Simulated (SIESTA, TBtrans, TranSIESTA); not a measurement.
# Green-function transport: 1,2-ethanediamine between two Li chains (relaxed at zero bias, lead layers held), part 2 of 2

A study of how the conductance of 1,2-ethanediamine between two Li chains (relaxed at zero bias, lead layers held) changes with the level of theory. The current runs along the third cell vector; the first and last atoms are layers of the leads.

SIESTA 5.4.2, TranSIESTA 5.4.2 and TBtrans 5.4.2; PBE, numerical atomic orbitals (DZP), PseudoDojo norm-conserving files converted to PSML; other levels are named step by step (the session's first sound run).

So far, transmission at the Fermi level: step 5 (T(E) at 0 V) 0.0156; step 7 (case basis SZ) 0.0337. Also open channels of the lead: step 5 0.999; step 7 1.000.

### 9. Transmission at zero bias, case basis SZP

This step: PBE, numerical atomic orbitals (SZP), PseudoDojo norm-conserving files converted to PSML; open system by non-equilibrium Green functions (TBtrans 5.4.2).

The input, TBT.fdf:

```
TS.Voltage 0 eV
%block TBT.k
  1 0 0 0.0
  0 1 0 0.0
  0 0 1 0.0
%endblock TBT.k
%block TBT.Contour.line
  from -2.0125 eV to 2.0125 eV
  delta 0.025 eV
  method mid-rule
%endblock TBT.Contour.line
TBT.T.Bulk true
TBT.DOS.Gf true
TBT.T.Eig 3
TBT.Elecs.Eta 0.0001 eV
TBT.DOS.A true
TBT.Current.Orb true
%include DEV.fdf
```

Launch:

```bash
$ OMP_NUM_THREADS=1 mpirun -n 4 tbtrans TBT.fdf > szp.tbt0.out
```

The job ended after 0.7 s (4 MPI ranks of Arm Neoverse V1, shared host; peak memory 0.23 GiB).

One spin; set to 0 where a lead has no channel. Transmission against energy, zero at the Fermi level:

| energy (eV) | transmission |
| --- | --- |
| -2.000 | 0 |
| -1.900 | 0 |
| -1.800 | 0 |
| -1.700 | 0 |
| -1.600 | 0 |
| -1.500 | 0 |
| -1.400 | 0 |
| -1.300 | 0 |
| -1.200 | 0 |
| -1.100 | 0 |
| -1.000 | 0 |
| -0.900 | 0 |
| -0.800 | 0 |
| -0.700 | 0.0242 |
| -0.600 | 0.0143 |
| -0.500 | 0.0148 |
| -0.400 | 0.0169 |
| -0.300 | 0.0196 |
| -0.200 | 0.0223 |
| -0.100 | 0.0246 |
| 0.000 | 0.0266 |
| 0.100 | 0.0280 |
| 0.200 | 0.0292 |
| 0.300 | 0.0304 |
| 0.400 | 0.0318 |
| 0.500 | 0.0338 |
| 0.600 | 0.0367 |
| 0.700 | 0.0411 |
| 0.800 | 0.0481 |
| 0.900 | 0.0595 |
| 1.000 | 0.0799 |
| 1.100 | 0.124 |
| 1.200 | 0.288 |
| 1.250 | 0.805 |
| 1.300 | 0.0228 |
| 1.400 | 0.300 |
| 1.500 | 0.973 |
| 1.600 | 0.0436 |
| 1.700 | 0.0634 |
| 1.800 | 0.0830 |
| 1.900 | 0.104 |
| 2.000 | 0.130 |

The conductance is 0.0265 G0, 1.7 times that of the case PBE, DZP. At the Fermi level one eigenchannel carries it, with T = 0.027. The thermopower is negative, since T(E) rises through the Fermi level.

### 10. The junction at zero bias, case energy shift 0.02 Ry

This step: PBE, numerical atomic orbitals (DZP), PseudoDojo norm-conserving files converted to PSML; open system by non-equilibrium Green functions (TranSIESTA 5.4.2).

Changed here: energy shift 0.02 Ry. The energy shift sets how far the orbitals reach: a smaller one gives longer tails, which matter for tunnelling. The electrode was run again at this level first.

The input, DEV.fdf:

```
SystemLabel DEV
NumberOfAtoms 22
NumberOfSpecies 4
%block ChemicalSpeciesLabel
  1 3 Li
  2 7 N
  3 1 H
  4 6 C
%endblock ChemicalSpeciesLabel
LatticeConstant 1.0 Ang
%block LatticeVectors
  9.034941 0.000000 0.000000
  0.000000 9.000000 0.000000
  0.000000 0.000000 33.728760
%endblock LatticeVectors
AtomicCoordinatesFormat Ang
%block AtomicCoordinatesAndAtomicSpecies
  4.517471 4.500000 1.475000 1
  4.517471 4.500000 4.425000 1
  4.517471 4.500000 7.375000 1
  4.534815 4.500000 10.374398 1
  4.511142 4.499999 13.155654 1
  3.830320 4.499973 15.058333 2
  3.209572 5.333778 15.123533 3
  3.209597 3.666240 15.123535 3
  5.487923 5.397895 16.035429 3
  5.487929 3.602113 16.035439 3
  4.834972 4.500026 16.162182 4
  4.199973 4.500003 17.566577 4
  3.547030 5.397922 17.693326 3
  3.547011 3.602142 17.693325 3
  5.825361 3.666224 18.605222 3
  5.825358 5.333759 18.605235 3
  5.204630 4.500032 18.670429 2
  4.523799 4.500000 20.573105 1
  4.500127 4.500000 23.354361 1
  4.517471 4.500000 26.353760 1
  4.517471 4.500000 29.303760 1
  4.517471 4.500000 32.253760 1
%endblock AtomicCoordinatesAndAtomicSpecies
XC.Functional GGA
XC.Authors PBE
PAO.BasisSize DZP
PAO.EnergyShift 0.02 Ry
PAO.SplitNorm 0.15
Mesh.Cutoff 300 Ry
ElectronicTemperature 300 K
Spin non-polarized
MaxSCFIterations 200
SCF.MustConverge true
SCF.DM.Tolerance 0.002
SCF.H.Tolerance 0.03 eV
TS.SCF.DM.Tolerance 0.0001
TS.SCF.H.Tolerance 2.205e-04 Ry
SCF.Mixer.Method Pulay
SCF.Mixer.Weight 0.1
SCF.Mixer.History 10
WriteMullikenPop 1
PAO.Polarization.NonPerturbative true
%block kgrid.MonkhorstPack
  1 0 0 0.0
  0 1 0 0.0
  0 0 5 0.0
%endblock kgrid.MonkhorstPack
%block TS.Elecs
  Left
  Right
%endblock TS.Elecs
%block TS.Elec.Left
  HS ELEC.TSHS
  DM-init bulk
  chemical-potential Left
  semi-inf-direction -A3
  electrode-position 1
  bulk true
  Eta 0.0001 eV
  Out-of-core true
  tbt.Out-of-core false
%endblock TS.Elec.Left
%block TS.Elec.Right
  HS ELEC.TSHS
  DM-init bulk
  chemical-potential Right
  semi-inf-direction +A3
  electrode-position end -1
  bulk true
  Eta 0.0001 eV
  Out-of-core true
  tbt.Out-of-core false
%endblock TS.Elec.Right
%block TS.ChemPots
  Left
  Right
%endblock TS.ChemPots
%block TS.ChemPot.Left
  mu V/2
  contour.eq
    begin
      C-Left
      T-Left
    end
%endblock TS.ChemPot.Left
%block TS.Contour.C-Left
  part circle
  from -70.0 eV + V/2 to -10 kT + V/2
  points 40
  method g-legendre
%endblock TS.Contour.C-Left
%block TS.Contour.T-Left
  part tail
  from prev to inf
  points 10
  method g-fermi
%endblock TS.Contour.T-Left
%block TS.ChemPot.Right
  mu -V/2
  contour.eq
    begin
      C-Right
      T-Right
    end
%endblock TS.ChemPot.Right
%block TS.Contour.C-Right
  part circle
  from -70.0 eV - V/2 to -10 kT - V/2
  points 40
  method g-legendre
%endblock TS.Contour.C-Right
%block TS.Contour.T-Right
  part tail
  from prev to inf
  points 10
  method g-fermi
%endblock TS.Contour.T-Right
TS.Elecs.Neglect.Principal true
TS.Contours.Eq.Pole 2.5 eV
%block TS.Contours.nEq
  neq
%endblock TS.Contours.nEq
%block TS.Contour.nEq.neq
  part line
  from -|V|/2 - 5 kT to |V|/2 + 5 kT
  delta 0.02 eV
  method mid-rule
%endblock TS.Contour.nEq.neq
SaveElectrostaticPotential true
DM.UseSaveDM true
SolutionMethod transiesta
TS.Voltage 0 eV
TS.SCF.dQ.Converge false
TS.Contours.nEq.Eta 0.005 eV
```

Launch:

```bash
$ OMP_NUM_THREADS=1 mpirun -n 4 siesta DEV.fdf > short.scf0.out
```

It took 28 s on 4 MPI ranks; peak memory 1.1 GiB.

The open region is not held to a fixed charge; it ends 0.12 electron under neutrality, which is much: levels can be shifted.

### 11. Transmission at zero bias, case energy shift 0.02 Ry

This step: PBE, numerical atomic orbitals (DZP), PseudoDojo norm-conserving files converted to PSML; open system by non-equilibrium Green functions (TBtrans 5.4.2).

TBT.fdf is that of step 9.

Launch:

```bash
$ OMP_NUM_THREADS=1 mpirun -n 4 tbtrans TBT.fdf > short.tbt0.out
```

It took 0.76 s on 4 MPI ranks; peak memory 0.23 GiB.

One spin; set to 0 where a lead has no channel. The transmission by energy, zero at the Fermi level:

| energy (eV) | transmission |
| --- | --- |
| -2.000 | 0 |
| -1.800 | 0 |
| -1.600 | 0 |
| -1.400 | 0 |
| -1.200 | 0 |
| -1.000 | 0 |
| -0.800 | 0 |
| -0.600 | 0.00926 |
| -0.400 | 0.0107 |
| -0.200 | 0.0144 |
| 0.000 | 0.0176 |
| 0.200 | 0.0190 |
| 0.400 | 0.0193 |
| 0.600 | 0.0198 |
| 0.800 | 0.0213 |
| 1.000 | 0.0246 |
| 1.200 | 0.0290 |
| 1.400 | 0.0104 |
| 1.600 | 0.0178 |
| 1.800 | 0.0151 |
| 1.850 | 0.871 |
| 2.000 | 0.0805 |

The conductance is 0.0175 G0, 13 % over that of the case PBE, DZP. At the Fermi level one eigenchannel carries it, with T = 0.018. The thermopower is negative, since T(E) rises through the Fermi level.

### 12. The junction at zero bias, case functional LDA

This step: LDA, numerical atomic orbitals (DZP), PseudoDojo norm-conserving files converted to PSML; open system by non-equilibrium Green functions (TranSIESTA 5.4.2).

Changed here: functional LDA. The functional moves the levels of the channel against the Fermi level. The electrode was run again at this level first.

DEV.fdf, as its differences from that of step 10:

```diff
@@ -40,6 +40,6 @@
 %endblock AtomicCoordinatesAndAtomicSpecies
-XC.Functional GGA
-XC.Authors PBE
+XC.Functional LDA
+XC.Authors PW92
 PAO.BasisSize DZP
-PAO.EnergyShift 0.02 Ry
+PAO.EnergyShift 0.01 Ry
 PAO.SplitNorm 0.15
```

Launch:

```bash
$ OMP_NUM_THREADS=1 mpirun -n 4 siesta DEV.fdf > lda.scf0.out
```

Elapsed: 15 s, on 4 MPI ranks; peak memory 1.3 GiB.

The open region is not held to a fixed charge; it ends 0.1 electron under neutrality, which is much: levels can be shifted. The largest force on an atom between the electrode layers and over 3 Å from them is 0.59 eV/Å.

### 13. Transmission at zero bias, case functional LDA

This step: LDA, numerical atomic orbitals (DZP), PseudoDojo norm-conserving files converted to PSML; open system by non-equilibrium Green functions (TBtrans 5.4.2).

TBT.fdf is that of step 11.

Launch:

```bash
$ OMP_NUM_THREADS=1 mpirun -n 4 tbtrans TBT.fdf > lda.tbt0.out
```

Wall time 0.78 s (4 MPI ranks); peak memory 0.24 GiB.

One spin; set to 0 where a lead has no channel. Table of transmission by energy, zero at the Fermi level:

| energy (eV) | transmission |
| --- | --- |
| -2.000 | 0 |
| -1.900 | 0 |
| -1.800 | 0 |
| -1.700 | 0 |
| -1.600 | 0 |
| -1.500 | 0 |
| -1.400 | 0 |
| -1.300 | 0 |
| -1.200 | 0 |
| -1.100 | 0 |
| -1.000 | 0 |
| -0.900 | 0 |
| -0.800 | 0 |
| -0.725 | 0.101 |
| -0.700 | 0.0299 |
| -0.600 | 0.0134 |
| -0.500 | 0.0131 |
| -0.400 | 0.0147 |
| -0.300 | 0.0169 |
| -0.200 | 0.0191 |
| -0.100 | 0.0211 |
| 0.000 | 0.0227 |
| 0.100 | 0.0239 |
| 0.200 | 0.0249 |
| 0.300 | 0.0257 |
| 0.400 | 0.0267 |
| 0.500 | 0.0279 |
| 0.600 | 0.0296 |
| 0.700 | 0.0321 |
| 0.800 | 0.0359 |
| 0.900 | 0.0416 |
| 1.000 | 0.0505 |
| 1.100 | 0.0658 |
| 1.200 | 0.104 |
| 1.250 | 0.973 |
| 1.300 | 0.0164 |
| 1.350 | 0.748 |
| 1.400 | 0.559 |
| 1.500 | 0.280 |
| 1.600 | 0.0569 |
| 1.700 | 0.0721 |
| 1.800 | 0.0865 |
| 1.900 | 0.103 |
| 2.000 | 0.123 |

The conductance is 0.0227 G0, 45 % over that of the case PBE, DZP. At the Fermi level one eigenchannel carries it, with T = 0.023. The thermopower is negative, since T(E) rises through the Fermi level.

### 14. The ladder of levels

This step: transmission of one junction over levels of basis, functional and code, with cost (SIESTA post-processed).

The levels are set side by side. They share one geometry, unless a row names other leads, so they differ by the settings that each row names.

Times from shared hosts. Ladder, by row:

| level | program | T at E_F, sum over listed spins | conductance (G0) | r.m.s. of T(E) from the first row | core-minutes, all zero-bias steps |
| --- | --- | --- | --- | --- | --- |
| PBE, DZP | TBtrans | 0.01561 | 0.01558 | 0 | 2.4 |
| basis SZ | TBtrans | 0.03367 | 0.03374 | 0.09626 | 1.84 |
| basis SZP | TBtrans | 0.02655 | 0.0265 | 0.1144 | 2.3 |
| energy shift 0.02 Ry | TBtrans | 0.0176 | 0.01755 | 0.12 | 2.12 |
| functional LDA | TBtrans | 0.02271 | 0.02267 | 0.1285 | 1.25 |

1e-10 stands for smaller values and for energies where a level's lead has no channel. The transmission by energy, zero at the Fermi level:

| energy (eV) | PBE, DZP | basis SZ | basis SZP | energy shift 0.02 Ry | functional LDA |
| --- | --- | --- | --- | --- | --- |
| -2.000 | 1.0e-10 | 1.0e-10 | 1.0e-10 | 1.0e-10 | 1.0e-10 |
| -1.800 | 1.0e-10 | 1.0e-10 | 1.0e-10 | 1.0e-10 | 1.0e-10 |
| -1.600 | 1.0e-10 | 1.0e-10 | 1.0e-10 | 1.0e-10 | 1.0e-10 |
| -1.400 | 1.0e-10 | 1.0e-10 | 1.0e-10 | 1.0e-10 | 1.0e-10 |
| -1.200 | 1.0e-10 | 1.0e-10 | 1.0e-10 | 1.0e-10 | 1.0e-10 |
| -1.000 | 1.0e-10 | 0.00616 | 1.0e-10 | 1.0e-10 | 1.0e-10 |
| -0.800 | 1.0e-10 | 0.00648 | 1.0e-10 | 1.0e-10 | 1.0e-10 |
| -0.600 | 0.00970 | 0.00909 | 0.0143 | 0.00926 | 0.0134 |
| -0.400 | 0.0107 | 0.0142 | 0.0169 | 0.0107 | 0.0147 |
| -0.200 | 0.0135 | 0.0223 | 0.0223 | 0.0144 | 0.0191 |
| 0.000 | 0.0156 | 0.0337 | 0.0266 | 0.0176 | 0.0227 |
| 0.200 | 0.0168 | 0.0476 | 0.0292 | 0.0190 | 0.0249 |
| 0.400 | 0.0178 | 0.0628 | 0.0318 | 0.0193 | 0.0267 |
| 0.600 | 0.0195 | 0.0784 | 0.0367 | 0.0198 | 0.0296 |
| 0.800 | 0.0229 | 0.0947 | 0.0481 | 0.0213 | 0.0359 |
| 1.000 | 0.0305 | 0.113 | 0.0799 | 0.0246 | 0.0505 |
| 1.200 | 0.0520 | 0.133 | 0.288 | 0.0290 | 0.104 |
| 1.250 | 0.0719 | 0.139 | 0.805 | 0.0293 | 0.973 |
| 1.275 | 0.118 | 0.141 | 0.615 | 0.0291 | 0.0221 |
| 1.375 | 0.483 | 0.154 | 0.0396 | 0.0207 | 0.550 |
| 1.400 | 0.260 | 0.157 | 0.300 | 0.0104 | 0.559 |
| 1.500 | 0.572 | 0.170 | 0.973 | 1.0e-10 | 0.280 |
| 1.525 | 0.900 | 0.174 | 0.422 | 1.0e-10 | 0.0391 |
| 1.600 | 0.0538 | 0.185 | 0.0436 | 0.0178 | 0.0569 |
| 1.800 | 0.0701 | 0.217 | 0.0830 | 0.0151 | 0.0865 |
| 1.850 | 0.0773 | 0.225 | 0.0933 | 0.871 | 0.0943 |
| 2.000 | 0.103 | 0.251 | 0.130 | 0.0805 | 0.123 |

### 15. Self-consistent junction, 0 V: temperature = 600 and shift = 0.03

This step: PBE, numerical atomic orbitals (DZP), PseudoDojo norm-conserving files converted to PSML; open system by non-equilibrium Green functions (TranSIESTA 5.4.2).

Changed here: temperature 600 K, energy shift 0.03 Ry. The electronic temperature smooths the filling and the contour's poles. The electrode was run again at this level first.

DEV.fdf, as its differences from that of step 12:

```diff
@@ -40,9 +40,9 @@
 %endblock AtomicCoordinatesAndAtomicSpecies
-XC.Functional LDA
-XC.Authors PW92
+XC.Functional GGA
+XC.Authors PBE
 PAO.BasisSize DZP
-PAO.EnergyShift 0.01 Ry
+PAO.EnergyShift 0.03 Ry
 PAO.SplitNorm 0.15
 Mesh.Cutoff 300 Ry
-ElectronicTemperature 300 K
+ElectronicTemperature 600 K
 Spin non-polarized
```

Launch:

```bash
$ OMP_NUM_THREADS=1 mpirun -n 4 siesta DEV.fdf > dzp.v0.scf0.out
```

Run time: 20 s. Hardware: 4 MPI ranks; peak memory 1.2 GiB.

The open region is not held to a fixed charge; it ends 0.13 electron under neutrality, which is much: levels can be shifted. The largest force on an atom between the electrode layers and over 3 Å from them is 0.34 eV/Å.

### 16. T(E) at 0 V: temperature = 600 and shift = 0.03

This step: PBE, numerical atomic orbitals (DZP), PseudoDojo norm-conserving files converted to PSML; open system by non-equilibrium Green functions (TBtrans 5.4.2).

TBT.fdf is that of step 13.

Launch:

```bash
$ OMP_NUM_THREADS=1 mpirun -n 4 tbtrans TBT.fdf > dzp.v0.tbt0.out
```

Elapsed: 0.76 s, on 4 MPI ranks; peak memory 0.24 GiB.

One spin; set to 0 where a lead has no channel. Transmission against energy, zero at the Fermi level:

energy (eV), transmission and a bar:
```
   -2.000     0.0000 
   -1.900     0.0000 
   -1.800     0.0000 
   -1.700     0.0000 
   -1.600     0.0000 
   -1.500     0.0000 
   -1.400     0.0000 
   -1.300     0.0000 
   -1.200     0.0000 
   -1.100     0.0000 
   -1.000     0.0000 
   -0.900     0.0000 
   -0.800     0.0000 
   -0.750     0.0525 ##############################
   -0.700     0.0138 ########
   -0.600     0.0087 #####
   -0.500     0.0087 #####
   -0.400     0.0099 ######
   -0.300     0.0116 #######
   -0.200     0.0135 ########
   -0.100     0.0153 #########
    0.000     0.0167 ##########
    0.100     0.0175 ##########
    0.200     0.0177 ##########
    0.300     0.0176 ##########
    0.400     0.0173 ##########
    0.500     0.0169 ##########
    0.600     0.0166 #########
    0.700     0.0163 #########
    0.800     0.0163 #########
    0.900     0.0163 #########
    1.000     0.0163 #########
    1.100     0.0159 #########
    1.200     0.0141 ########
    1.300     0.0086 #####
    1.400     0.0000 
    1.500     0.0000 
    1.600     0.0000 
    1.650     0.0280 ################
    1.700     0.0170 ##########
    1.800     0.0232 #############
    1.900     0.0186 ###########
    2.000     0.0108 ######
```

The conductance is 0.0164 G0, 5.4 % over that of the case PBE, DZP. At the Fermi level one eigenchannel carries it, with T = 0.017. The thermopower is negative, since T(E) rises through the Fermi level.

### 17. What came out

```
conductance, PBE, DZP                                                                : 0.0156 G₀
conductance, basis SZ                                                                : 0.0337 G₀
conductance, basis SZP                                                               : 0.0265 G₀
conductance, energy shift 0.02 Ry                                                    : 0.0175 G₀
conductance, functional LDA                                                          : 0.0227 G₀
conductance, temperature 600 K, energy shift 0.03 Ry                                 : 0.0164 G₀
largest force component left on a free atom in the relaxation shown, at its settings : 0.0452 eV/Å
```

What this shows: The conductance is 0.0156 G0 by PBE, DZP and spans 0.0156 (PBE, DZP) to 0.0337 G0 (basis SZ) over the 5 levels of the ladder counted here; side tests aren't counted. So the choice decides the result. In the case PBE, DZP the junction passes 1.6 % of what the lead's channels allow, which is tunnelling. Among rungs that give a conductance the cost spans 1.2 to 2.4 core-minutes on shared hosts, where costs within about 30 % count as alike and the number of cycles enters too; no other level comes within 10 % of the conductance by PBE, DZP. The open region's charge is off by over 0.1 electron in 5 of the runs shown, so levels there can be shifted. Semilocal functionals misplace molecular levels, as a rule towards the Fermi level. The leads are evenly spaced chains of single atoms, an idealisation: real ones can dimerise or buckle, and some carry moments. Of the session's 20 records, 5 are not shown: repeated electrode runs and relaxations, cycles of the same form as earlier ones, some side tests of settings, or summaries that rest on unsound runs.

[Logs are printed without paths, hosts, clocks, repeated set-up lines and the standing remarks that a program may print on its own settings, such as how far it seeks lower states.]

[Hosts, paths, dates, database ids (printed as entryN), source tags and the programs' standing remarks are cut or masked in the printed files.]
